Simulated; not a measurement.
# Ba on Al(100), ontop start, 2x2 cell: photoemission fingerprints, part 3 of 3

Aim: how the adsorbate changes the work function, the valence spectrum and the core levels in Ba on Al(100), ontop start, 2x2 cell. Spin–orbit coupling is left out of the bands throughout.

DFT, PBE, plane-wave PAW, default files, scalar-relativistic.

So far, work function, upper face (eV): step 2 (the clean face) 4.27; step 3 (relaxing the atoms) 2.32; step 4 (layer-resolved bands, DOS and potential) 2.34.

**5. Core levels by total-energy differences**

XPS shifts tell sites apart. Each chosen atom gets a core hole in a self-consistent pass of its own.

Input file input.yaml:

```yaml
crystal:
  lattice:
    - [5.713422792, 0.0, 0.0]
    - [0.0, 5.713422792, 0.0]
    - [0.0, 0.0, 26.13]
  atoms:
    - { symbol: Ba_h, position: [0.2509037271, 0.0, 0.7024188304] }
    - { symbol: Al_h, position: [-0.0062394312, 0.0, 0.593299824] }
    - { symbol: Al, position: [0.5059151254, 0.0, 0.5930594956] }
    - { symbol: Al, position: [0.0011466008, 0.5, 0.6060081484] }
    - { symbol: Al_h, position: [0.4980986433, 0.5, 0.6057541745] }
    - { symbol: Al, position: [0.2498796211, 0.2561010627, 0.5197706599] }
    - { symbol: Al, position: [0.7496520445, 0.2555232697, 0.5193481226] }
    - { symbol: Al, position: [0.2498796211, 0.7438989373, 0.5197706599] }
    - { symbol: Al, position: [0.7496520445, 0.7444767303, 0.5193481226] }
    - { symbol: Al_h, position: [0.0, 0.0, 0.441637964] }
    - { symbol: Al, position: [0.5, 0.0, 0.441637964] }
    - { symbol: Al, position: [0.0, 0.5, 0.441637964] }
    - { symbol: Al, position: [0.5, 0.5, 0.441637964] }
    - { symbol: Al, position: [0.25, 0.25, 0.364332185] }
    - { symbol: Al, position: [0.75, 0.25, 0.364332185] }
    - { symbol: Al, position: [0.25, 0.75, 0.364332185] }
    - { symbol: Al, position: [0.75, 0.75, 0.364332185] }
    - { symbol: Al, position: [0.0, 0.0, 0.287026406] }
    - { symbol: Al, position: [0.5, 0.0, 0.287026406] }
    - { symbol: Al, position: [0.0, 0.5, 0.287026406] }
    - { symbol: Al, position: [0.5, 0.5, 0.287026406] }
kpoints:
  mp_grid: { grid: [8, 8, 1] }
scf:
  occupations: { method: fermi_dirac, width: 0.05 }
  n_extra_bands: 16
hamiltonian:
  xc: pbe
  pseudopotentials: { kind: paw }
output:
  forces: true
  write_potential: true
  volumetric_format: []
  core_levels:
    shells: { Ba_h: "3d", Al_h: "2p" }
    counted_from: fermi_level
    add_spin: always
efield:
  axis: 3
  dipole_correction: true
```

The run is started by

```sh
dft run input.yaml --threads 4 --pin off --max-ram 12288MiB --backend cpu --events-out ev --progress --plain --runs-dir out
```

Run time: 10 min. Hardware: 4 threads of Intel Xeon 6975P-C (Granite Rapids), shared host; peak memory 2.8 GiB.

Levels are total-energy differences with one electron taken from the core. The electron goes to the Fermi level, so the difference is a binding energy from E_F. The hole's nearest image is 5.7 Å away.

| atom | region | shell | level (eV) | shift (eV) | potential at nucleus, shift (V) | j lines (eV) | doubts |
| --- | --- | --- | --- | --- | --- | --- | --- |
| Ba1 | adsorbate | 3d | 780.49 | - | +0.00 | 789.65 / 774.38 | - |
| Al2 | layer 1 | 2p | 72.60 | -0.31 | -0.36 | 72.87 / 72.46 | - |
| Al5 | layer 1 | 2p | 72.93 | +0.03 | +0.24 | 73.21 / 72.79 | - |
| Al10 | layer 3 | 2p | 72.90 | +0.00 | +0.00 | 73.18 / 72.77 | - |

Levels of p, d and f shells are means over their two j lines, weighted by degeneracy; the splitting comes from the atom's own solve. Shifts count from the last listed atom of each element. A higher potential at the nucleus binds core electrons more tightly, so that column is a rough initial-state shift.

The Al 2p lines of the listed atoms alone (other atoms of the cell aren't counted), as Gaussians 0.5 eV wide, no depth weighting. The intensity by Al 2p level; read off at these points:

Al 2p level (eV), intensity (%) and a bar:
```
     71.6          0 
     71.8          0 
     72.0          3 #
     72.2         18 #####
     72.4         49 ###############
     72.6         84 #########################
     72.8        100 ##############################
     73.0         78 ########################
     73.2         49 ###############
     73.4         23 #######
     73.6          6 ##
     73.8          1 
     74.0          0 
     74.2          0
```

**6. Density and potential on the grid**

The density, the localisation function and the potential are written on the grid, to look at the bonding.

input.yaml: that of step 5 with these lines changed.

```diff
@@ -6,7 +6,7 @@
   atoms:
-    - { symbol: Ba_h, position: [0.2509037271, 0.0, 0.7024188304] }
-    - { symbol: Al_h, position: [-0.0062394312, 0.0, 0.593299824] }
+    - { symbol: Ba, position: [0.2509037271, 0.0, 0.7024188304] }
+    - { symbol: Al, position: [-0.0062394312, 0.0, 0.593299824] }
     - { symbol: Al, position: [0.5059151254, 0.0, 0.5930594956] }
     - { symbol: Al, position: [0.0011466008, 0.5, 0.6060081484] }
-    - { symbol: Al_h, position: [0.4980986433, 0.5, 0.6057541745] }
+    - { symbol: Al, position: [0.4980986433, 0.5, 0.6057541745] }
     - { symbol: Al, position: [0.2498796211, 0.2561010627, 0.5197706599] }
@@ -15,3 +15,3 @@
     - { symbol: Al, position: [0.7496520445, 0.7444767303, 0.5193481226] }
-    - { symbol: Al_h, position: [0.0, 0.0, 0.441637964] }
+    - { symbol: Al, position: [0.0, 0.0, 0.441637964] }
     - { symbol: Al, position: [0.5, 0.0, 0.441637964] }
@@ -37,8 +37,6 @@
   forces: true
+  write_density: true
   write_potential: true
-  volumetric_format: []
-  core_levels:
-    shells: { Ba_h: "3d", Al_h: "2p" }
-    counted_from: fermi_level
-    add_spin: always
+  elf: true
+  volumetric_format: npy
 efield:
```

The job ended after 37 s (4 threads; peak memory 1.9 GiB).

ELF in the ca plane at fractional y = 0.000, with atoms of Ba and Al within 0.2 Å of it. It is the smooth field of the valence electrons, not physical close to the nuclei.

Ten even steps from '0' (0.00) to '9' (0.86), each cell a mean:
```
33345301145323452122797300000011233221000000
54456643576444566335886310000112333221000000
66666777776555677788764310001234443221000000
77666677776666677888753211112344443221000000
66666777776555677778764310001234443221000000
54456633566444566335886310000112333221000000
33345301145323452122897310110011233221000000
32345212035323452132895235653111122211000000
43346511255434564115973479998410112211000000
55556765676555666668853797799731011111000000
66666777766666666777633871069841011111000000
66666777766666666777633871069841011111000000
55556766676555666668853798799731011111000000
43346511255434564114983479998410112211000000
32345212035323452132895224653101122211000000
```
Columns run along c (16.0 Å, from fractional 0.35 to 0.96 of the cell), rows up along a (5.7 Å). Atoms in or near the plane, at fractional coordinates: Ba at (0.70, 0.25), Al at (0.59, 0.99), Al at (0.59, 0.51), Al at (0.44, 0.00), Al at (0.44, 0.50).

Electrostatic potential energy in the ca plane at fractional y = 0.000, with atoms of Ba and Al within 0.2 Å of it. With pseudopotentials it is smooth inside the atoms' cores, unlike the true potential.

Ten even steps from '0' (-25 eV) to '9' (5 eV), each cell a mean:
```
99986345347999863564489998888999999999999999
99988533368999974333689999999999999999999999
88888876789988988667899999999999999999999999
88889888899988998888999999999999999999999999
88888866789988987667899999999999999999999999
99988533368999974333689999999999999999999999
99986345347999863564489988888999999999999999
99986257437999863674478876677899999999999999
99987334358999974343588631125789999999999999
88888644578999987556887300002688999999999999
88889887889988998888986100000578999999999999
88889887889988998888986100000578999999999999
88888644578999987556787300002688999999999999
99987334348999973333588631126789999999999999
99986257437999863674478876678899999999999999
```
Columns run along c (16.0 Å, from fractional 0.35 to 0.96 of the cell; values clipped at the 3rd and 97th percentile), rows up along a (5.7 Å). Atoms in or near the plane, at fractional coordinates: Ba at (0.70, 0.25), Al at (0.59, 0.99), Al at (0.59, 0.51), Al at (0.44, 0.00), Al at (0.44, 0.50).

Valence density in the ca plane at fractional y = 0.000, with atoms of Ba and Al within 0.2 Å of it. It is the smooth field of the valence electrons, not physical close to the nuclei.

Ten steps, logarithmic in the rise over the least value, from '0' (0.0 e/Å³) to '9' (1.3 e/Å³), each cell a mean:
```
55555544455555565445554333322110000000000000
55556655565555566555554321111100000000000000
55555666665555566665543221111100000000000000
66655666655555666665543211111000000000000000
55555666665555566665543221111100000000000000
55556655565555566555554322111100000000000000
55555544455555565445554333332110000000000000
55555544455555555445655456654311000000000000
55556554565555565555655689986421000000000000
55556666665555566666656899998632100000000000
66655666655555555665556998899742100000000000
66655666655555555665556998899742100000000000
55556666665555566666656899998632100000000000
55556554565555565555655688986421000000000000
55555543455555555444655455654211000000000000
```
Columns run along c (16.0 Å, from fractional 0.35 to 0.96 of the cell), rows up along a (5.7 Å). Atoms in or near the plane, at fractional coordinates: Ba at (0.70, 0.25), Al at (0.59, 0.99), Al at (0.59, 0.51), Al at (0.44, 0.00), Al at (0.44, 0.50).

**7. Results**

| Quantity | Value |
| --- | --- |
| work function | 2.34 eV (other face 4.33 eV) |
| change from the clean face | -1.93 eV |
| Al core shifts among the listed atoms, from the last listed one | -0.31 to +0.03 eV |

**Reading.** The Fermi level of Ba on Al(100), ontop start, 2x2 cell lies 2.34 eV (other face 4.33 eV) below the vacuum, a change of -1.93 eV from the clean face. The sign fits the charge transfer: Ba is less electronegative than the metal and gives charge to it, a dipole that lowers the barrier. Only the strongest levels a point were stored, too few to count surface states. The group slid 1.4 Å sideways from its starting site. After relaxation Ba1 stands 2.69 Å above the top layer, bonded to 2 Al atoms at 3.21 Å. The bare lower face differs from the lower face of the clean 1×1 slab by 0.04 eV, a measure of the error from mesh and slab. Core shifts: Al -0.31 to +0.03 eV. Among the sites run, the most bound Al 2p level is that of Al5 (layer 1), bonded to 8 Al; the least bound, 0.34 eV shallower, that of Al2 (layer 1), bonded to 8 Al and 1 Ba. At 21.2 eV the valence spectrum has its highest listed peak within 10.8 eV at 0.2 eV (Ba 5d*). At 1486.7 eV the valence spectrum has its highest listed peaks within 13 eV at 0.2 eV (mixed, Ba 5d* leading), 1.4 eV (Al 3s), 2.3 eV (Al 3s), 2.9 eV (Al 3s) and 3.9 eV (Al 3s), and the deeper Ba 5p line at 14.5 eV is higher still (without the spin–orbit splitting that a measurement shows). The shell named is the one with most of the intensity, cross sections included, not always the one with most states there. Spin–orbit coupling is left out, which matters for the heavy atoms here. The slab's own atoms span 8.3 Å, so bulk bands appear as a few quantum-well levels, and states of the two faces can mix. The program warns of density or levels in the vacuum in some of these runs, so vacuum levels and energy differences can be a little off.

[Logs are printed without paths, hosts, clocks, repeated set-up lines and the standing remarks that a program may print on its own settings, such as how far it seeks lower states.]

[Hosts, paths, dates, database ids (printed as entryN), source tags and the programs' standing remarks are cut or masked in the printed files.]

[Maps of the electrostatic potential energy from the program leave out the sawtooth potential of an applied field or a dipole correction, so their vacuum need not be flat; work functions include it.]
